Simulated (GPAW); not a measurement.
Entries from a set of simulations; values are calculated unless marked as measured.

```xyz
7
Lattice="4.090 0.000 0.000 0.000 2.892 0.000 0.000 0.000 25.284" Properties=species:S:1:pos:R:3 subject="Work function of OH/Ag(110) at several levels" method="GPAW, PAW setups; slab in vacuum (and 2 further levels or steps)" program="GPAW 26.7.0" settings_of_one_run="mode pw, cutoff 500 eV, PBE, k mesh (8, 11), fermi-dirac smearing, smearing width 0.1 eV, nbands 160, dipole on, probe 6.8 Å" cost="9 runs, 5.6 h in all on 1 thread of Arm Neoverse V1, shared host (the runs of this entry)" notes="The in-plane lattice was kept as typed, which isn’t the functional’s own and leaves some strain; spin-orbit coupling and temperature are left out." work_function_upper_and_lower_face="3.632 and 4.157 eV" dipole_along_the_normal="0.0341 e Å"
Ag    0.000    0.000    9.000
Ag    2.045    1.446   10.446
Ag    0.000    0.000   11.892
Ag    2.045    1.446   13.349
Ag    0.000    0.000   14.861
O     2.045    0.000   15.733
H     2.045    0.000   16.708
```

[Logs are printed without paths, hosts, clocks, repeated set-up lines and the standing remarks that a program may print on its own settings, such as how far it seeks lower states.]

[Hosts, paths, dates, database ids (printed as entryN), source tags and the programs' standing remarks are cut or masked in the printed files.]
